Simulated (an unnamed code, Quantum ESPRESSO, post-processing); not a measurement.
# Nb(110), 5 layers against a metal electrode, part 4 of 7

Aim: potential against charge for Nb(110), 5 layers facing a metal electrode, and the capacitance that follows.

Quantum ESPRESSO 7.5; plane-wave DFT, PBE, GBRV ultrasoft pseudopotentials; geometry by the unnamed code with PAW datasets.

So far. Step 5 (Ground state): The electrode's potential over the Fermi level goes from 3.769 to 4.545 eV, the far face's from 4.633 to 4.634 eV. Step 6 (Self-consistent run: charge 0.0116 e): The electrode's potential over the Fermi level goes from 4.545 to 5.339 eV, the far face's from 4.634 to 4.630 eV.

## 7. SCF with pw.x: charge 0.0231 e

The input, q4.in:

```
&control
  prefix = 'q4'
  outdir = './out'
  pseudo_dir = './pseudo'
  calculation = 'scf'
  tprnfor = .true.
/
&system
  ibrav = 0
  nat = 5
  ntyp = 1
  ecutwfc = 40
  ecutrho = 200
  occupations = 'smearing'
  smearing = 'mv'
  degauss = 0.02
  assume_isolated = 'esm'
  esm_bc = 'bc3'
  tot_charge = 0.0231
/
&electrons
  conv_thr = 1e-08
  mixing_beta = 0.4
  electron_maxstep = 120
  mixing_mode = 'local-TF'
  startingpot = 'file'
/
ATOMIC_SPECIES
  Nb  92.9064  nb_pbe_v1.uspp.F.UPF
CELL_PARAMETERS angstrom
  2.33345237790000 -1.65000000000000 0.00000000000000
  2.33345237790000 1.65000000000000 0.00000000000000
  0.00000000000000 0.00000000000000 24.33380951170000
ATOMIC_POSITIONS crystal
  Nb  0.000000000000 0.000000000000 -0.087851116028
  Nb  0.500000000000 0.500000000000 0.008042310572
  Nb  0.000000000000 0.000000000000 0.103935737272
  Nb  0.500000000000 0.500000000000 0.201239512741
  Nb  -0.000000000000 0.000000000000 0.293326547139
K_POINTS automatic
  10 10 1 0 0 0
```

Launch:

```
$ cp -r out/q3.save out/q4.save
$ OMP_NUM_THREADS=1 mpirun -n 4 pw.x -nk 4 -in q4.in > q4.out
```

The log of the run:

```text
[banner, memory and clock lines left out]
Program PWSCF v.7.5 starts
[...]
Message from routine setup:
[...]
number of electrons       =        64.98
     number of Kohn-Sham states=           39
     kinetic-energy cutoff     =      40.0000  Ry
     charge density cutoff     =     200.0000  Ry
[...]
number of k points=    31  Marzari-Vanderbilt smearing, width (Ry)=  0.0200
[...]
Dense  grid:    60259 G-vectors     FFT dimensions: (  25,  25, 216)
[...]
The initial density is read from file :
[...]
negative rho (up, down):  2.820E-03 0.000E+00
     Starting wfcs are   65 randomized atomic wfcs
[...]
negative rho (up, down):  2.723E-03 0.000E+00
[...]
estimated scf accuracy    <       7.29765984 Ry
[...]
negative rho (up, down):  2.379E-03 0.000E+00
[...]
estimated scf accuracy    <       0.24947978 Ry
[...]
negative rho (up, down):  2.013E-03 0.000E+00
[...]
estimated scf accuracy    <       0.08810266 Ry
[...]
negative rho (up, down):  1.572E-03 0.000E+00
[...]
estimated scf accuracy    <       0.04636802 Ry
[...]
negative rho (up, down):  1.228E-03 0.000E+00
[...]
estimated scf accuracy    <       0.01489250 Ry
[...]
negative rho (up, down):  1.331E-03 0.000E+00
[...]
estimated scf accuracy    <       0.00776665 Ry
[...]
negative rho (up, down):  1.315E-03 0.000E+00
[...]
estimated scf accuracy    <       0.01535058 Ry
[...]
negative rho (up, down):  1.431E-03 0.000E+00
[...]
estimated scf accuracy    <       0.01385881 Ry
[...]
negative rho (up, down):  1.417E-03 0.000E+00
[...]
estimated scf accuracy    <       0.00384998 Ry
[...]
negative rho (up, down):  1.245E-03 0.000E+00
[...]
estimated scf accuracy    <       0.00414495 Ry
[...]
negative rho (up, down):  1.407E-03 0.000E+00
[...]
estimated scf accuracy    <       0.00091795 Ry
[...]
negative rho (up, down):  1.449E-03 0.000E+00
[...]
estimated scf accuracy    <       0.01010093 Ry
[...]
negative rho (up, down):  1.745E-03 0.000E+00
[...]
estimated scf accuracy    <       0.01086140 Ry
[...]
negative rho (up, down):  1.941E-03 0.000E+00
[...]
estimated scf accuracy    <       0.01261426 Ry
[...]
negative rho (up, down):  2.091E-03 0.000E+00
[...]
estimated scf accuracy    <       0.00167411 Ry
[...]
negative rho (up, down):  2.577E-03 0.000E+00
[...]
estimated scf accuracy    <       0.00015965 Ry
[...]
negative rho (up, down):  2.597E-03 0.000E+00
[...]
estimated scf accuracy    <       0.00086296 Ry
[...]
negative rho (up, down):  2.757E-03 0.000E+00
[...]
estimated scf accuracy    <       0.00034516 Ry
[...]
negative rho (up, down):  2.741E-03 0.000E+00
[...]
estimated scf accuracy    <       0.00007921 Ry
[...]
negative rho (up, down):  2.859E-03 0.000E+00
[...]
estimated scf accuracy    <       0.00002108 Ry
[...]
negative rho (up, down):  2.847E-03 0.000E+00
[...]
estimated scf accuracy    <       0.00006272 Ry
[...]
negative rho (up, down):  2.769E-03 0.000E+00
[...]
estimated scf accuracy    <       0.00006454 Ry
[...]
negative rho (up, down):  2.792E-03 0.000E+00
[...]
estimated scf accuracy    <       0.00006924 Ry
[...]
negative rho (up, down):  2.767E-03 0.000E+00
[...]
estimated scf accuracy    <       0.00005941 Ry
[...]
negative rho (up, down):  2.874E-03 0.000E+00
[...]
estimated scf accuracy    <       0.00006918 Ry
[...]
negative rho (up, down):  2.874E-03 0.000E+00
[...]
estimated scf accuracy    <       0.00000050 Ry
[...]
negative rho (up, down):  2.876E-03 0.000E+00
[...]
estimated scf accuracy    <       0.00000439 Ry
[...]
negative rho (up, down):  2.891E-03 0.000E+00
[...]
estimated scf accuracy    <       0.00000245 Ry
[...]
negative rho (up, down):  2.873E-03 0.000E+00
[...]
estimated scf accuracy    <       0.00000055 Ry
[...]
negative rho (up, down):  2.881E-03 0.000E+00
[...]
estimated scf accuracy    <       0.00000028 Ry
[...]
negative rho (up, down):  2.887E-03 0.000E+00
[...]
estimated scf accuracy    <       0.00000007 Ry
[...]
negative rho (up, down):  2.883E-03 0.000E+00
[...]
estimated scf accuracy    <       0.00000005 Ry
[...]
negative rho (up, down):  2.880E-03 0.000E+00
[...]
estimated scf accuracy    <       0.00000005 Ry
[...]
negative rho (up, down):  2.879E-03 0.000E+00
[...]
estimated scf accuracy    <       0.00000003 Ry
[...]
negative rho (up, down):  2.877E-03 0.000E+00
[...]
estimated scf accuracy    <       0.00000002 Ry
[...]
negative rho (up, down):  2.883E-03 0.000E+00
[...]
estimated scf accuracy    <       0.00000001 Ry
[...]
negative rho (up, down):  2.882E-03 0.000E+00
[...]
estimated scf accuracy    <       0.00000004 Ry
[...]
negative rho (up, down):  2.883E-03 0.000E+00
[...]
estimated scf accuracy    <       0.00000002 Ry
[...]
negative rho (up, down):  2.882E-03 0.000E+00
[...]
estimated scf accuracy    <       0.00000002 Ry
[...]
negative rho (up, down):  2.883E-03 0.000E+00
[...]
the Fermi energy is    -6.1407 ev
!    total energy              =    -589.50387856 Ry
     estimated scf accuracy    <          5.5E-09 Ry
     smearing contrib. (-TS)   =       0.00094025 Ry
     internal energy E=F+TS    =    -589.50481881 Ry
[...]
one-electron contribution =  -56469.82985268 Ry
     hartree contribution      =   28211.94212308 Ry
     xc contribution           =     -91.99146454 Ry
     ewald contribution        =   27760.37437533 Ry
     convergence has been achieved in  40 iterations
     negative rho (up, down):  2.883E-03 0.000E+00
[...]
Total force =     0.020075     Total SCF correction =     0.000428
[...]
```

Numbers from this step:

| Item | Value |
| --- | --- |
| Fermi energy | -6.141 eV |
| vacuum line at the lower end of the cell, over the Fermi level | 4.631 eV |
| slope of the potential above | 0.5476 eV/Å |
| vacuum line at the upper end of the cell, over the Fermi level | 6.143 eV |

The electrode's potential over the Fermi level goes from 5.339 to 6.143 eV, the far face's from 4.630 to 4.631 eV.

## 8. SCF with pw.x: charge 0.0462 e

q5.in, as its differences from the input of step 7:

```diff
@@ -1,3 +1,3 @@
 &control
-  prefix = 'q4'
+  prefix = 'q5'
   outdir = './out'
@@ -18,3 +18,3 @@
   esm_bc = 'bc3'
-  tot_charge = 0.0231
+  tot_charge = 0.0462
 /
```

Launch:

```
$ cp -r out/q4.save out/q5.save
$ OMP_NUM_THREADS=1 mpirun -n 4 pw.x -nk 4 -in q5.in > q5.out
```

The log of the run:

```text
[banner, memory and clock lines left out]
Program PWSCF v.7.5 starts
[...]
Message from routine setup:
[...]
number of electrons       =        64.95
     number of Kohn-Sham states=           39
     kinetic-energy cutoff     =      40.0000  Ry
     charge density cutoff     =     200.0000  Ry
[...]
number of k points=    31  Marzari-Vanderbilt smearing, width (Ry)=  0.0200
[...]
Dense  grid:    60259 G-vectors     FFT dimensions: (  25,  25, 216)
[...]
The initial density is read from file :
[...]
negative rho (up, down):  2.882E-03 0.000E+00
     Starting wfcs are   65 randomized atomic wfcs
[...]
negative rho (up, down):  3.776E-03 0.000E+00
[...]
estimated scf accuracy    <      21.57313233 Ry
[...]
negative rho (up, down):  3.185E-03 0.000E+00
[...]
estimated scf accuracy    <       0.34155068 Ry
[...]
negative rho (up, down):  1.847E-03 0.000E+00
[...]
estimated scf accuracy    <       0.37460581 Ry
[...]
negative rho (up, down):  1.331E-03 0.000E+00
[...]
estimated scf accuracy    <       0.16248588 Ry
[...]
negative rho (up, down):  6.018E-04 0.000E+00
[...]
estimated scf accuracy    <       0.15764121 Ry
[...]
negative rho (up, down):  2.570E-04 0.000E+00
[...]
estimated scf accuracy    <       0.04509548 Ry
[...]
negative rho (up, down):  5.940E-04 0.000E+00
[...]
estimated scf accuracy    <       0.43496642 Ry
[...]
negative rho (up, down):  5.352E-04 0.000E+00
[...]
estimated scf accuracy    <       0.22836778 Ry
[...]
negative rho (up, down):  5.571E-04 0.000E+00
[...]
estimated scf accuracy    <       0.15096291 Ry
[...]
negative rho (up, down):  8.895E-04 0.000E+00
[...]
estimated scf accuracy    <       0.01254670 Ry
[...]
negative rho (up, down):  1.349E-03 0.000E+00
[...]
estimated scf accuracy    <       0.00474358 Ry
[...]
negative rho (up, down):  1.363E-03 0.000E+00
[...]
estimated scf accuracy    <       0.05716470 Ry
[...]
negative rho (up, down):  1.112E-03 0.000E+00
[...]
estimated scf accuracy    <       0.06372167 Ry
[...]
negative rho (up, down):  1.297E-03 0.000E+00
[...]
estimated scf accuracy    <       0.00828379 Ry
[...]
negative rho (up, down):  1.510E-03 0.000E+00
[...]
estimated scf accuracy    <       0.00350465 Ry
[...]
negative rho (up, down):  1.951E-03 0.000E+00
[...]
estimated scf accuracy    <       0.00371711 Ry
[...]
negative rho (up, down):  2.377E-03 0.000E+00
[...]
estimated scf accuracy    <       0.00417980 Ry
[...]
negative rho (up, down):  2.647E-03 0.000E+00
[...]
estimated scf accuracy    <       0.00625837 Ry
[...]
negative rho (up, down):  2.831E-03 0.000E+00
[...]
estimated scf accuracy    <       0.00701067 Ry
[...]
negative rho (up, down):  2.028E-03 0.000E+00
[...]
estimated scf accuracy    <       0.00912920 Ry
[...]
negative rho (up, down):  2.490E-03 0.000E+00
[...]
estimated scf accuracy    <       0.00039239 Ry
[...]
negative rho (up, down):  2.759E-03 0.000E+00
[...]
estimated scf accuracy    <       0.00076426 Ry
[...]
negative rho (up, down):  2.950E-03 0.000E+00
[...]
estimated scf accuracy    <       0.00007460 Ry
[...]
negative rho (up, down):  3.004E-03 0.000E+00
[...]
estimated scf accuracy    <       0.00002156 Ry
[...]
negative rho (up, down):  3.093E-03 0.000E+00
[...]
estimated scf accuracy    <       0.00001691 Ry
[...]
negative rho (up, down):  3.281E-03 0.000E+00
[...]
estimated scf accuracy    <       0.00001525 Ry
[...]
negative rho (up, down):  3.260E-03 0.000E+00
[...]
estimated scf accuracy    <       0.00003220 Ry
[...]
negative rho (up, down):  3.080E-03 0.000E+00
[...]
estimated scf accuracy    <       0.00002021 Ry
[...]
negative rho (up, down):  3.011E-03 0.000E+00
[...]
estimated scf accuracy    <       0.00002103 Ry
[...]
negative rho (up, down):  3.045E-03 0.000E+00
[...]
estimated scf accuracy    <       0.00000652 Ry
[...]
negative rho (up, down):  3.033E-03 0.000E+00
[...]
estimated scf accuracy    <       0.00000211 Ry
[...]
negative rho (up, down):  3.021E-03 0.000E+00
[...]
estimated scf accuracy    <       0.00000056 Ry
[...]
negative rho (up, down):  3.028E-03 0.000E+00
[...]
estimated scf accuracy    <       0.00000012 Ry
[...]
negative rho (up, down):  3.013E-03 0.000E+00
[...]
estimated scf accuracy    <       0.00000013 Ry
[...]
negative rho (up, down):  3.005E-03 0.000E+00
[...]
estimated scf accuracy    <       0.00000001 Ry
[...]
negative rho (up, down):  3.005E-03 0.000E+00
[...]
estimated scf accuracy    <       0.00000002 Ry
[...]
negative rho (up, down):  3.002E-03 0.000E+00
[...]
estimated scf accuracy    <       0.00000001 Ry
[...]
negative rho (up, down):  2.997E-03 0.000E+00
[...]
the Fermi energy is    -7.7947 ev
!    total energy              =    -589.49085700 Ry
     estimated scf accuracy    <          1.1E-09 Ry
     smearing contrib. (-TS)   =       0.00090111 Ry
     internal energy E=F+TS    =    -589.49175811 Ry
[...]
one-electron contribution =  -56461.91976208 Ry
     hartree contribution      =   28204.03755813 Ry
     xc contribution           =     -91.98392948 Ry
     ewald contribution        =   27760.37437533 Ry
     convergence has been achieved in  38 iterations
     negative rho (up, down):  2.997E-03 0.000E+00
[...]
Total force =     0.020076     Total SCF correction =     0.000315
[...]
```

This step gave:

- Fermi energy: -7.795 eV
- vacuum line at the lower end of the cell, over the Fermi level: 4.628 eV
- slope of the potential above: 1.090 eV/Å
- vacuum line at the upper end of the cell, over the Fermi level: 7.797 eV

The electrode's potential over the Fermi level goes from 6.143 to 7.797 eV, the far face's from 4.631 to 4.628 eV.

Gauss's law asks for a slope of 180.95 q/A = 1.086 eV/Å in the gap; the run gives 1.090.

Each curve counts from the Fermi level of its own run.

The potential energy (potential at -0.0231 e) oscillates, so the rows of the table below give means over windows of 2.36 Å about each position, cut where the curve ends. Its maxima inside the range that stand out by 2 % of the span (Å: eV): -1.0: -1.14, 1.4: -1.15, 3.7: -0.909, 6.0: -1.93, 9.8: 4.07. Its minima: -2.1: -31.2, 0.2: -31.0, 2.5: -30.8, 4.8: -30.8, 7.1: -31.1.

The runs together. Potential energy against z; means over each step:

| z (Å) | potential at -0.0231 e (eV) | potential at -0.0116 e (eV) | potential at 0 e (eV) | potential at 0.0116 e (eV) | potential at 0.0231 e (eV) | potential at 0.0462 e (eV) |
| --- | --- | --- | --- | --- | --- | --- |
| -10.99 | 4.64 | 4.63 | 4.63 | 4.63 | 4.63 | 4.63 |
| -8.63 | 4.63 | 4.63 | 4.63 | 4.63 | 4.63 | 4.63 |
| -6.27 | 4.60 | 4.60 | 4.61 | 4.61 | 4.61 | 4.61 |
| -3.91 | 1.61 | 1.61 | 1.61 | 1.61 | 1.62 | 1.62 |
| -1.55 | -13.9 | -13.9 | -13.9 | -13.9 | -13.9 | -13.9 |
| 0.81 | -13.8 | -13.8 | -13.8 | -13.8 | -13.8 | -13.8 |
| 3.17 | -13.6 | -13.6 | -13.6 | -13.6 | -13.6 | -13.6 |
| 5.53 | -14.6 | -14.6 | -14.6 | -14.6 | -14.6 | -14.6 |
| 7.89 | -10.9 | -10.9 | -10.9 | -10.9 | -10.9 | -10.9 |
| 10.25 | 3.84 | 4.11 | 4.39 | 4.68 | 4.98 | 5.63 |

## 9. Potential against charge, and the capacitance

This step gave:

```
mean capacitance (straight-line fit) : 3.017 μF/cm²
effective gap ε₀/C                   : 2.935 Å
```

Electrode's potential less the Fermi level against charge of the slab:

| charge of the slab (1e13 e/cm²) | electrode's potential less the Fermi level (eV) |
| --- | --- |
| -3.00 | 3.02 |
| -1.51 | 3.77 |
| 0.00 | 4.54 |
| 1.51 | 5.34 |
| 3.00 | 6.14 |
| 6.00 | 7.80 |

The differential capacitance by charge of the slab:

| charge of the slab (1e13 e/cm²) | differential capacitance (μF/cm²) |
| --- | --- |
| -2.25 | 3.20 |
| -0.75 | 3.11 |
| 0.75 | 3.04 |
| 2.25 | 2.98 |
| 4.50 | 2.91 |

(Part 4 of 7 ends here.)

[Logs are printed without paths, hosts, clocks, repeated set-up lines and the standing remarks that a program may print on its own settings, such as how far it seeks lower states.]

[Hosts, paths, dates, database ids (printed as entryN), source tags and the programs' standing remarks are cut or masked in the printed files.]

[Maps of the electrostatic potential energy from the unnamed code leave out the sawtooth potential of an applied field or a dipole correction, so their vacuum need not be flat; planar profiles and work functions include it.]
